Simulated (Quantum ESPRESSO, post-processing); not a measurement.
# 1T-PtSSe, 1 layer, stepped through the field along the normal, part 4 of 4

Aim: how the results for 1T-PtSSe, 1 layer change with the field along the normal.

Quantum ESPRESSO 7.5; plane-wave DFT, PBE, GBRV ultrasoft pseudopotentials.

So far. Step 2 (Relaxing cell and ions of the reference):  The last row is no step: it is a fresh SCF in the final cell with a new plane-wave basis, +0 meV from the row before. Step 5 (Bands along a path, 0 V/Å): Along this path the valence top lies between K and Γ and the conduction bottom between Γ and M.

**7. SCF with pw.x, 0.4 V/Å**

m9.scf.in reads:

```
&control
  prefix = 'm9.scf'
  outdir = './out'
  pseudo_dir = './pseudo'
  calculation = 'scf'
  tprnfor = .true.
  tefield = .true.
  dipfield = .true.
/
&system
  ibrav = 0
  nat = 3
  ntyp = 3
  ecutwfc = 40
  ecutrho = 200
  occupations = 'smearing'
  smearing = 'fd'
  degauss = 0.002
  edir = 3
  emaxpos = 0.97
  eopreg = 0.04
  eamp = 0.00777876
  nbnd = 20
/
&electrons
  conv_thr = 1e-09
  mixing_beta = 0.4
  electron_maxstep = 120
  mixing_mode = 'plain'
  startingpot = 'file'
/
ATOMIC_SPECIES
  Se  78.9710  se_pbe_v1.uspp.F.UPF
  Pt  195.0840  pt_pbe_v1.4.uspp.F.UPF
  S   32.0600  s_pbe_v1.4.uspp.F.UPF
CELL_PARAMETERS angstrom
  3.62152478900000 0.00000000000000 0.00000000000000
  -1.81076239500000 3.13633246800000 0.00000000000000
  0.00000000000000 0.00000000000000 19.12240764700000
ATOMIC_POSITIONS crystal
  Se  0.666666666700 0.333333333300 0.434561167000
  Pt  0.000000000000 0.000000000000 0.505260447200
  S   0.333333333300 0.666666666700 0.568899914800
K_POINTS automatic
  12 12 1 0 0 0
```

Command:

```console
$ cp -r out/m0.scf.save out/m9.scf.save
$ OMP_NUM_THREADS=1 mpirun -n 4 pw.x -nk 4 -in m9.scf.in > m9.scf.out
```

The program printed:

```text
[banner, memory and clock lines left out]
Program PWSCF v.7.5 starts
[...]
number of electrons       =        28.00
     number of Kohn-Sham states=           20
     kinetic-energy cutoff     =      40.0000  Ry
     charge density cutoff     =     200.0000  Ry
[...]
number of k points=    74  Fermi-Dirac smearing, width (Ry)=  0.0020
[...]
Dense  grid:    70063 G-vectors     FFT dimensions: (  32,  32, 180)
[...]
The initial density is read from file :
[...]
negative rho (up, down):  1.683E-01 0.000E+00
[...]
Starting wfcs are   20 randomized atomic wfcs
[...]
negative rho (up, down):  1.682E-01 0.000E+00
[...]
estimated scf accuracy    <       0.18496008 Ry
[...]
negative rho (up, down):  1.684E-01 0.000E+00
[...]
estimated scf accuracy    <       2.32299494 Ry
[...]
negative rho (up, down):  1.682E-01 0.000E+00
[...]
estimated scf accuracy    <       0.00764162 Ry
[...]
negative rho (up, down):  1.682E-01 0.000E+00
[...]
estimated scf accuracy    <       0.00077779 Ry
[...]
negative rho (up, down):  1.682E-01 0.000E+00
[...]
estimated scf accuracy    <       0.00012146 Ry
[...]
negative rho (up, down):  1.682E-01 0.000E+00
[...]
estimated scf accuracy    <       0.00000275 Ry
[...]
negative rho (up, down):  1.682E-01 0.000E+00
[...]
estimated scf accuracy    <       0.00000083 Ry
[...]
negative rho (up, down):  1.682E-01 0.000E+00
[...]
estimated scf accuracy    <       0.00000025 Ry
[...]
negative rho (up, down):  1.682E-01 0.000E+00
[...]
estimated scf accuracy    <       0.00000003 Ry
[...]
negative rho (up, down):  1.682E-01 0.000E+00
[...]
estimated scf accuracy    <          6.9E-09 Ry
[...]
negative rho (up, down):  1.682E-01 0.000E+00
[...]
Computed dipole along edir(3) :
        Dipole                0.1365 Ry au,          0.3470 Debye
        Dipole field          0.0012 Ry au,
        E field amplitude [Ha a.u.]:  7.7788E-03
        Potential amp.        0.4585 Ry
        Total length         34.6907 bohr
[...]
the Fermi energy is    -0.8199 ev
!    total energy              =    -278.47486351 Ry
     estimated scf accuracy    <          4.1E-10 Ry
     smearing contrib. (-TS)   =      -0.00000000 Ry
     internal energy E=F+TS    =    -278.47486351 Ry
[...]
one-electron contribution =   -1046.35086074 Ry
     hartree contribution      =     526.32068726 Ry
     xc contribution           =     -94.98811396 Ry
     ewald contribution        =     336.54538801 Ry
     electric field correction =      -0.00196409 Ry
     convergence has been achieved in  11 iterations
     negative rho (up, down):  1.682E-01 0.000E+00
[...]
Total force =     0.004991     Total SCF correction =     0.000056
[...]
```

The job ended after 1.9 min (4 MPI ranks of Arm Neoverse N1, shared host; peak memory 0.66 GiB).

Read from the output:

* free energy: -3788.8435 eV
* Fermi energy: -0.8199 eV
* dipole along the normal: 0.07224 e·Å
* valence top, on the run's zero: -1.637 eV
* conduction bottom, on the run's zero: -0.1236 eV
* gap by band count: 1.514 eV

**8. Self-consistent run, -0.4 V/Å**

m10.scf.in, as its differences from the input of step 7:

```diff
@@ -1,3 +1,3 @@
 &control
-  prefix = 'm9.scf'
+  prefix = 'm10.scf'
   outdir = './out'
@@ -21,3 +21,3 @@
   eopreg = 0.04
-  eamp = 0.00777876
+  eamp = -0.00777876
   nbnd = 20
```

Command:

```console
$ cp -r out/m0.scf.save out/m10.scf.save
$ OMP_NUM_THREADS=1 mpirun -n 4 pw.x -nk 4 -in m10.scf.in > m10.scf.out
```

The program printed:

```text
[banner, memory and clock lines left out]
Program PWSCF v.7.5 starts
[...]
number of electrons       =        28.00
     number of Kohn-Sham states=           20
     kinetic-energy cutoff     =      40.0000  Ry
     charge density cutoff     =     200.0000  Ry
[...]
number of k points=    74  Fermi-Dirac smearing, width (Ry)=  0.0020
[...]
Dense  grid:    70063 G-vectors     FFT dimensions: (  32,  32, 180)
[...]
The initial density is read from file :
[...]
negative rho (up, down):  1.683E-01 0.000E+00
[...]
Starting wfcs are   20 randomized atomic wfcs
[...]
negative rho (up, down):  1.684E-01 0.000E+00
[...]
estimated scf accuracy    <       0.17591055 Ry
[...]
negative rho (up, down):  1.684E-01 0.000E+00
[...]
estimated scf accuracy    <       2.38868298 Ry
[...]
negative rho (up, down):  1.683E-01 0.000E+00
[...]
estimated scf accuracy    <       0.00510968 Ry
[...]
negative rho (up, down):  1.682E-01 0.000E+00
[...]
estimated scf accuracy    <       0.00058464 Ry
[...]
negative rho (up, down):  1.682E-01 0.000E+00
[...]
estimated scf accuracy    <       0.00007430 Ry
[...]
negative rho (up, down):  1.683E-01 0.000E+00
[...]
estimated scf accuracy    <       0.00000230 Ry
[...]
negative rho (up, down):  1.683E-01 0.000E+00
[...]
estimated scf accuracy    <       0.00000082 Ry
[...]
negative rho (up, down):  1.683E-01 0.000E+00
[...]
estimated scf accuracy    <       0.00000011 Ry
[...]
negative rho (up, down):  1.683E-01 0.000E+00
[...]
estimated scf accuracy    <          1.6E-09 Ry
[...]
negative rho (up, down):  1.683E-01 0.000E+00
[...]
estimated scf accuracy    <          1.2E-09 Ry
[...]
negative rho (up, down):  1.683E-01 0.000E+00
[...]
Computed dipole along edir(3) :
        Dipole               -0.3104 Ry au,         -0.7890 Debye
        Dipole field         -0.0027 Ry au,
        E field amplitude [Ha a.u.]: -7.7788E-03
        Potential amp.       -0.3550 Ry
        Total length         34.6907 bohr
[...]
the Fermi energy is    -0.8407 ev
!    total energy              =    -278.47757561 Ry
     estimated scf accuracy    <          7.7E-11 Ry
     smearing contrib. (-TS)   =      -0.00000000 Ry
     internal energy E=F+TS    =    -278.47757561 Ry
[...]
one-electron contribution =   -1046.50084753 Ry
     hartree contribution      =     526.47210929 Ry
     xc contribution           =     -94.99022213 Ry
     ewald contribution        =     336.54538801 Ry
     electric field correction =      -0.00400326 Ry
     convergence has been achieved in  11 iterations
     negative rho (up, down):  1.683E-01 0.000E+00
[...]
Total force =     0.005050     Total SCF correction =     0.000076
[...]
```

Run time: 2 min. Hardware: 4 MPI ranks; peak memory 0.67 GiB; 7.9 min of CPU time.

Read from the output:

```
free energy                          : -3788.8804 eV
Fermi energy                         : -0.8407 eV
dipole along the normal              : -0.1643 e·Å
valence top, on the run's zero       : -1.784 eV
conduction bottom, on the run's zero : -0.1995 eV
gap by band count                    : 1.585 eV
```

**9. The series side by side**

The series in one table, energies over the lowest:

```
the field along the normal  dipole (e Å)  gap along the path (eV)  upper vacuum line at the top atoms, over the zero (eV)  lower vacuum line at the bottom atoms, over the zero (eV)  energy (eV)
                  -0.4 V/Å       -0.1643                    1.575                                                   6.776                                                      5.187       0.0000
                  -0.3 V/Å       -0.1347                    1.568                                                   6.665                                                       5.29       0.0149
                  -0.2 V/Å       -0.1052                     1.56                                                   6.555                                                      5.394       0.0269
                  -0.1 V/Å      -0.07568                    1.553                                                   6.447                                                      5.498       0.0360
                 -0.05 V/Å      -0.06092                    1.549                                                   6.394                                                      5.552       0.0394
                     0 V/Å      -0.04616                    1.545                                                    6.34                                                      5.605       0.0421
                  0.05 V/Å      -0.03142                    1.541                                                   6.288                                                      5.659       0.0440
                   0.1 V/Å      -0.01668                    1.536                                                   6.235                                                      5.713       0.0452
                   0.2 V/Å       0.01293                    1.526                                                   6.131                                                      5.823       0.0454
                   0.3 V/Å       0.04253                    1.516                                                   6.028                                                      5.934       0.0426
                   0.4 V/Å       0.07224                    1.506                                                   5.926                                                      6.049       0.0369
```

**10. The arithmetic**

4πα/A = 180.95 × 0.2950 e Å²/V / 11.358 Å² = 4.70 Å.

In linear response the energy changes by −(p₀ + p)E/2: at 0.2 V/Å, −(-0.0462 + 0.0129) × 0.2/2 = 0.0033 eV; the runs give 0.0033 eV.

**11. What came out**

| Item | Value |
| --- | --- |
| 4πα/A from the weak fields | 4.70 Å |
| gap along the path, at -0.4 V/Å and at 0.4 V/Å | 1.57, 1.51 eV |
| upper vacuum line at the top atoms, over the zero, at -0.4 V/Å and at 0.4 V/Å | 6.78, 5.93 eV |
| lower vacuum line at the bottom atoms, over the zero, at -0.4 V/Å and at 0.4 V/Å | 5.19, 6.05 eV |

**Reading.** The series holds 11 members; 4πα/A from the weak fields: 4.70 Å (PBE, GBRV ultrasoft). The strongest fields leave the weak-field line by 0.3 % of the induced dipole. From -0.4 V/Å to 0.4 V/Å the gap along the path falls from 1.57 to 1.51 eV. From -0.4 V/Å to 0.4 V/Å the upper vacuum line at the top atoms, over the zero falls from 6.78 to 5.93 eV. From -0.4 V/Å to 0.4 V/Å the lower vacuum line at the bottom atoms, over the zero rises from 5.19 to 6.05 eV. Ions are held; semilocal gaps are too small; in strong fields empty levels can belong to the vacuum.

[Logs are printed without paths, hosts, clocks, repeated set-up lines and the standing remarks that a program may print on its own settings, such as how far it seeks lower states.]

[Hosts, paths, dates, database ids (printed as entryN), source tags and the programs' standing remarks are cut or masked in the printed files.]

[Maps of the electrostatic potential energy from the unnamed code leave out the sawtooth potential of an applied field or a dipole correction, so their vacuum need not be flat; planar profiles and work functions include it.]
